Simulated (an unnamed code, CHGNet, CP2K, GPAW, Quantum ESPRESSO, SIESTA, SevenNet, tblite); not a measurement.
# SIESTA runs on liquid Cu37Al22Si42 (at. %) at 1600 K (79 atoms), part 2 of 2

How do the settings of SIESTA change the result for liquid Cu37Al22Si42 (at. %) at 1600 K (79 atoms)? A plane-wave run serves as the yardstick.

Program: SIESTA 5.4.2; the method stands at each step. Banners, paths, timers and routine set-up lines are dropped from the logs unmarked, and long logs keep their key lines alone; longer cuts are marked. The potentials were converted by us to PSML.

So far. Step 3 (PBE, SZ, shift 0.01 Ry, mesh 500 Ry): Against the first run (9.2 %), the force difference from the reference is 60 %, with 490 basis functions against 1201: the smaller basis costs accuracy. Step 4 (PBE, SZP, shift 0.01 Ry, mesh 500 Ry): Against the first run (9.2 %), the force difference from the reference is 25 %, with 827 basis functions against 1201: the smaller basis costs accuracy.

In doubt: a PseudoDojo file used here is known to give poor structures and forces (steps 2, 3, 4, 5, 6), which bears on pressures, cells, forces and phonons.

### 5. PBE, DZP, shift 0.01 Ry, mesh 200 Ry

Method: Kohn-Sham DFT, PBE, PseudoDojo 0.4.1 norm-conserving pseudopotentials (converted to PSML), numerical atomic orbitals (DZP), diagonalisation.

File input.fdf:

```
SystemLabel cell
NumberOfAtoms 79
NumberOfSpecies 3
%block ChemicalSpeciesLabel
  1 29 Cu
  2 13 Al
  3 14 Si
%endblock ChemicalSpeciesLabel
LatticeConstant 1.0 Ang
%block LatticeVectors
  11.34996 0.00000 0.00000
  0.00000 11.34996 0.00000
  0.00000 0.00000 11.34996
%endblock LatticeVectors
PAO.BasisSize DZP
PAO.EnergyShift 0.01 Ry
XC.Functional GGA
XC.Authors PBE
MeshCutoff 200 Ry
%block kgrid_Monkhorst_Pack
  1 0 0 0.0
  0 1 0 0.0
  0 0 1 0.0
%endblock kgrid_Monkhorst_Pack
SolutionMethod diagon
OccupationFunction FD
ElectronicTemperature 580 K
SCF.Mixer.Method Pulay
SCF.Mixer.Weight 0.05
SCF.Mixer.History 8
SCF.Mix Hamiltonian
MaxSCFIterations 300
SCF.DM.Tolerance 1e-04
SCF.H.Tolerance 1.0e-3 eV
WriteForces T
Write.HirshfeldPop T
Write.VoronoiPop T
Write.DM F
Write.H F
XML.Write F
AtomicCoordinatesFormat Fractional
%block AtomicCoordinatesAndAtomicSpecies
[... 79 atom lines left out: the same atoms as in the first run ...]
%endblock AtomicCoordinatesAndAtomicSpecies
```

Started as:

```bash
> OMP_NUM_THREADS=1 mpirun -np 2 siesta < input.fdf > output.txt
```

What it wrote:

```text
Version         : 5.4.2
reinit: System Name:
reinit: System Label: cell
initatom: Reading input for the pseudopotentials and atomic orbitals ----------
Species number:   1 Atomic number:   29 Label: Cu
Species number:   2 Atomic number:   13 Label: Al
Species number:   3 Atomic number:   14 Label: Si
Ground state valence configuration (from tables):   4s01  4p00  3d10  4f00
[... lines left out ...]
SCF Convergence by DM+H criterion
[... lines left out ...]
SCF cycle converged after 24 iterations
[... lines left out ...]
   Max    4.780856
[... lines left out ...]
   Max    4.780856    constrained
Stress tensor Voigt[x,y,z,yz,xz,xy] (kbar):       61.70       71.72       40.56       -0.72        5.90        1.23
[... lines left out ...]
siesta: FreeEng =   -154415.676876
[... lines left out ...]
siesta:         Fermi =      -3.312983
[... lines left out ...]
siesta:         -57.99648070        -37.64256951  kBar
[... lines left out ...]
    (Free)Eharris+ p_basis*V_orbitals  =     -154354.866360 eV
Hirshfeld Atomic Populations:
Atom #   charge [q] valence [e]  Species
     1     0.259902   18.740098  Cu
     2     0.346932   18.653068  Cu
     3     0.296065   18.703935  Cu
[...]
30    -0.303518    3.303518  Al
    31    -0.243913    3.243913  Al
    32    -0.039770    3.039770  Al
[...]
47    -0.189940    4.189940  Si
    48    -0.274614    4.274614  Si
    49    -0.257022    4.257022  Si
[...]
--------------------
 Total    -0.000073
Voronoi Atomic Populations:
Atom #   charge [q] valence [e]  Species
[...]
28     0.270334   18.729666  Cu
    29     0.246556   18.753444  Cu
[...]
45    -0.081244    3.081244  Al
    46    -0.020518    3.020518  Al
[...]
78    -0.188229    4.188229  Si
    79    -0.124251    4.124251  Si
--------------------
 Total    -0.000071
```

Hardware: 2 MPI ranks of Arm Neoverse V2, shared host.

Numbers from this run, and their distance from the reference:

* r.m.s. force component: 0.8146 eV/Å
* r.m.s. difference of force components: 71.97 meV/Å
* longest difference of force vectors: 301 meV/Å
* force difference over r.m.s. force: 9.249 %
* slope of forces against the reference's: 1.044
* correlation of force components: 0.997
* pressure: -5.8 GPa
* pressure difference: -0.5576 GPa
* energy less the same-level run's: -1.813 meV/atom
* r.m.s. force difference from the same-level run: 6.557 meV/Å

Against the first run (9.2 %), the force difference from the reference is 9.2 %: the change moves forces by 6.6 meV/Å r.m.s., so most of the difference comes from elsewhere.

### 6. PBE, TZP, shift 0.01 Ry, mesh 500 Ry

Method: Kohn-Sham DFT, PBE, PseudoDojo 0.4.1 norm-conserving pseudopotentials (converted to PSML), numerical atomic orbitals (TZP), diagonalisation.

Changes to input.fdf since step 5:

```diff
@@ -14,3 +14,3 @@
 %endblock LatticeVectors
-PAO.BasisSize DZP
+PAO.BasisSize TZP
 PAO.EnergyShift 0.01 Ry
@@ -18,3 +18,3 @@
 XC.Authors PBE
-MeshCutoff 200 Ry
+MeshCutoff 500 Ry
 %block kgrid_Monkhorst_Pack
```

Started as:

```bash
> OMP_NUM_THREADS=1 mpirun -np 4 siesta < input.fdf > output.txt
```

What it wrote:

```text
Version         : 5.4.2
reinit: System Name:
reinit: System Label: cell
initatom: Reading input for the pseudopotentials and atomic orbitals ----------
Species number:   1 Atomic number:   29 Label: Cu
Species number:   2 Atomic number:   13 Label: Al
Species number:   3 Atomic number:   14 Label: Si
Ground state valence configuration (from tables):   4s01  4p00  3d10  4f00
Ground state valence configuration (from tables):   3s02  3p01  3d00  4f00
Ground state valence configuration (from tables):   3s02  3p02  3d00  4f00
---- Processing specs for species: Cu
GGA--PBE XC_GGA_X_PBE--XC_GGA_C_PBE pb
Semicore shell(s) with  8 electrons included in the valence for Cu
---- Processing specs for species: Al
GGA--PBE XC_GGA_X_PBE--XC_GGA_C_PBE pb
---- Processing specs for species: Si
[... lines left out ...]
Total number of electrons:   734.000000
[... lines left out ...]
stepf: Fermi-Dirac step function
        iscf     Eharris(eV)        E_KS(eV)     FreeEng(eV)     dDmax    Ef(eV) dHmax(eV)
[... lines left out ...]
SCF Convergence by DM+H criterion
[... lines left out ...]
SCF cycle converged after 24 iterations
[... lines left out ...]
   Max    4.675262
[... lines left out ...]
   Max    4.675262    constrained
Stress tensor Voigt[x,y,z,yz,xz,xy] (kbar):       63.71       73.46       42.47       -0.84        5.59        1.37
[... lines left out ...]
siesta: FreeEng =   -154419.650527
siesta: Final energy (eV):
siesta:  Band Struct. =  -23306.894514
siesta:       Kinetic =   70182.718701
siesta:       Hartree =   78867.735343
siesta:         Exch. =  -19042.993565
siesta:         Corr. =   -1158.331520
siesta:   Exch.-corr. =  -20201.325086
siesta:  Ion-electron = -230358.466835
siesta:       Ion-ion =  -52910.000902
siesta:         Total = -154419.338778
siesta:         Fermi =      -3.326340
siesta: Stress tensor (static) (eV/Ang**3):
siesta:     0.039765    0.000857    0.003492
siesta:     0.000857    0.045848   -0.000522
siesta:     0.003492   -0.000522    0.026510
siesta: Cell volume =       1462.119916 Ang**3
siesta: Pressure (static):
siesta:                Solid            Molecule  Units
siesta:          -0.00040706         -0.00027168  Ry/Bohr**3
siesta:          -0.03737411         -0.02494477  eV/Ang**3
siesta:         -59.87992562        -39.96593277  kBar
    Orbital volume contribution        =          76.075067 eV
    (Free)E + p_basis*V_orbitals       =     -154343.575460 eV
    (Free)Eharris+ p_basis*V_orbitals  =     -154343.575466 eV
Hirshfeld Atomic Populations:
Atom #   charge [q] valence [e]  Species
     1     0.257537   18.742463  Cu
     2     0.341850   18.658150  Cu
     3     0.292079   18.707921  Cu
[...]
30    -0.298311    3.298311  Al
    31    -0.239835    3.239835  Al
    32    -0.037917    3.037917  Al
[...]
47    -0.189644    4.189644  Si
    48    -0.271025    4.271025  Si
    49    -0.254536    4.254536  Si
[...]
--------------------
 Total    -0.000072
Voronoi Atomic Populations:
Atom #   charge [q] valence [e]  Species
[...]
28     0.265475   18.734525  Cu
    29     0.242953   18.757047  Cu
[...]
45    -0.078557    3.078557  Al
    46    -0.019011    3.019011  Al
[...]
78    -0.185118    4.185118  Si
    79    -0.123051    4.123051  Si
--------------------
 Total    -0.000073
```

Against the reference:

```yaml
r_m_s_force_component: 0.8079 eV/Å
r_m_s_difference_of_force_components: 60.67 meV/Å
longest_difference_of_force_vectors: 250.3 meV/Å
force_difference_over_r_m_s_force: 7.797 %
slope_of_forces_against_the_reference_s: 1.036
correlation_of_force_components: 0.9978
pressure: -5.988 GPa
pressure_difference: -0.746 GPa
```

Against the first run (9.2 %), the force difference from the reference is 7.8 %, with 1575 basis functions against 1201: the larger basis brings the forces nearer.

The run ends at a pressure of -5.99 GPa, with forces up to 5.2 eV/Å.

### 7. The ladder

Differences are against the plane-wave reference, forces as r.m.s. over components; share is that over the reference's r.m.s. force, slope the least-squares factor from reference forces to these. Total energies of different programs have different zeros and aren't compared.

```csv
run,"Δ force, r.m.s. (meV/Å)",share (%),slope,Δ pressure (GPa),cores
reference,-,-,-,-,4
"SIESTA PBE, DZP, shift 0.01 Ry, mesh 500 Ry",71.7,9.21,1.044,-0.589,2
"SIESTA PBE, SZ, shift 0.01 Ry, mesh 500 Ry (coarse)",469,60.2,1.203,7.50,1
"SIESTA PBE, SZP, shift 0.01 Ry, mesh 500 Ry (coarse)",198,25.4,1.081,0.859,2
"SIESTA PBE, DZP, shift 0.01 Ry, mesh 200 Ry",72.0,9.25,1.044,-0.558,2
"SIESTA PBE, TZP, shift 0.01 Ry, mesh 500 Ry",60.7,7.80,1.036,-0.746,4
```

Rows marked coarse were listed beforehand as settings not expected to be converged; some can still land near the reference.

Mean charges by element (e), by run and scheme:

```csv
run,scheme,Cu,Al,Si
"SIESTA PBE, DZP, shift 0.01 Ry, mesh 500 Ry",Hirshfeld,+0.35,-0.16,-0.23
"SIESTA PBE, DZP, shift 0.01 Ry, mesh 200 Ry",Hirshfeld,+0.35,-0.16,-0.23
"SIESTA PBE, TZP, shift 0.01 Ry, mesh 500 Ry",Hirshfeld,+0.34,-0.15,-0.22
```

Within one program, basis, potentials and functional, energies share a zero. Each run against its twin at the usual cutoff or grid and solver:

```csv
run,twin,Δ energy (meV/atom),"Δ force, r.m.s. (meV/Å)"
"SIESTA PBE, DZP, shift 0.01 Ry, mesh 200 Ry","DZP, shift 0.01 Ry, mesh 500 Ry",-1.81,6.56
```

### 8. Results

```json
{
  "nearest in forces": "SIESTA PBE, TZP, shift 0.01 Ry, mesh 500 Ry, 7.8 %"
}
```

**Reading.** The PBE runs in local orbitals, coarse settings apart, differ by 7.8 % (SIESTA PBE, TZP, shift 0.01 Ry, mesh 500 Ry) to 9.2 % (SIESTA PBE, DZP, shift 0.01 Ry, mesh 200 Ry); basis, grid and potentials can all enter. Runs with settings chosen to be coarse differ by 25 % (SIESTA PBE, SZP, shift 0.01 Ry, mesh 500 Ry) to 60 % (SIESTA PBE, SZ, shift 0.01 Ry, mesh 500 Ry), their programs' other errors included. In pressure, SIESTA PBE, SZ, shift 0.01 Ry, mesh 500 Ry misses by +7.5 GPa, at the same functional. The mean charges agree among these rows within 0.01 e. The potentials hold different valence shells: 502 electrons in the reference, 734 in SIESTA; this bears on differences. The reference's pressure holds the uncorrected Pulay stress of its 60 Ry basis, so small pressure differences, and their order, may be the reference's own error. A potential file of the SIESTA runs is in doubt, which bears on their forces and pressure. The frame stands for 1600 K, but pressures are static and levels are smeared at 580 K, under the temperature of the frame, which matters where levels are partly filled. The network of bonds at the start is that of the classical potential that made the cell, and needn't be the one that DFT or experiment would give. The electronic-structure runs sample only Γ, in a cell whose shortest periodic width is 11 Å, which is coarse for a cell with partly filled levels.

[Also dropped from logs without a mark: logging warnings of Python, and SIESTA's first energy breakdown and zero terms.]

[Logs are printed without paths, hosts, clocks, repeated set-up lines and the standing remarks that a program may print on its own settings, such as how far it seeks lower states.]

[Hosts, paths, dates, database ids (printed as entryN), source tags and the programs' standing remarks are cut or masked in the printed files.]

[This study's Quantum ESPRESSO runs used version 7.5.]
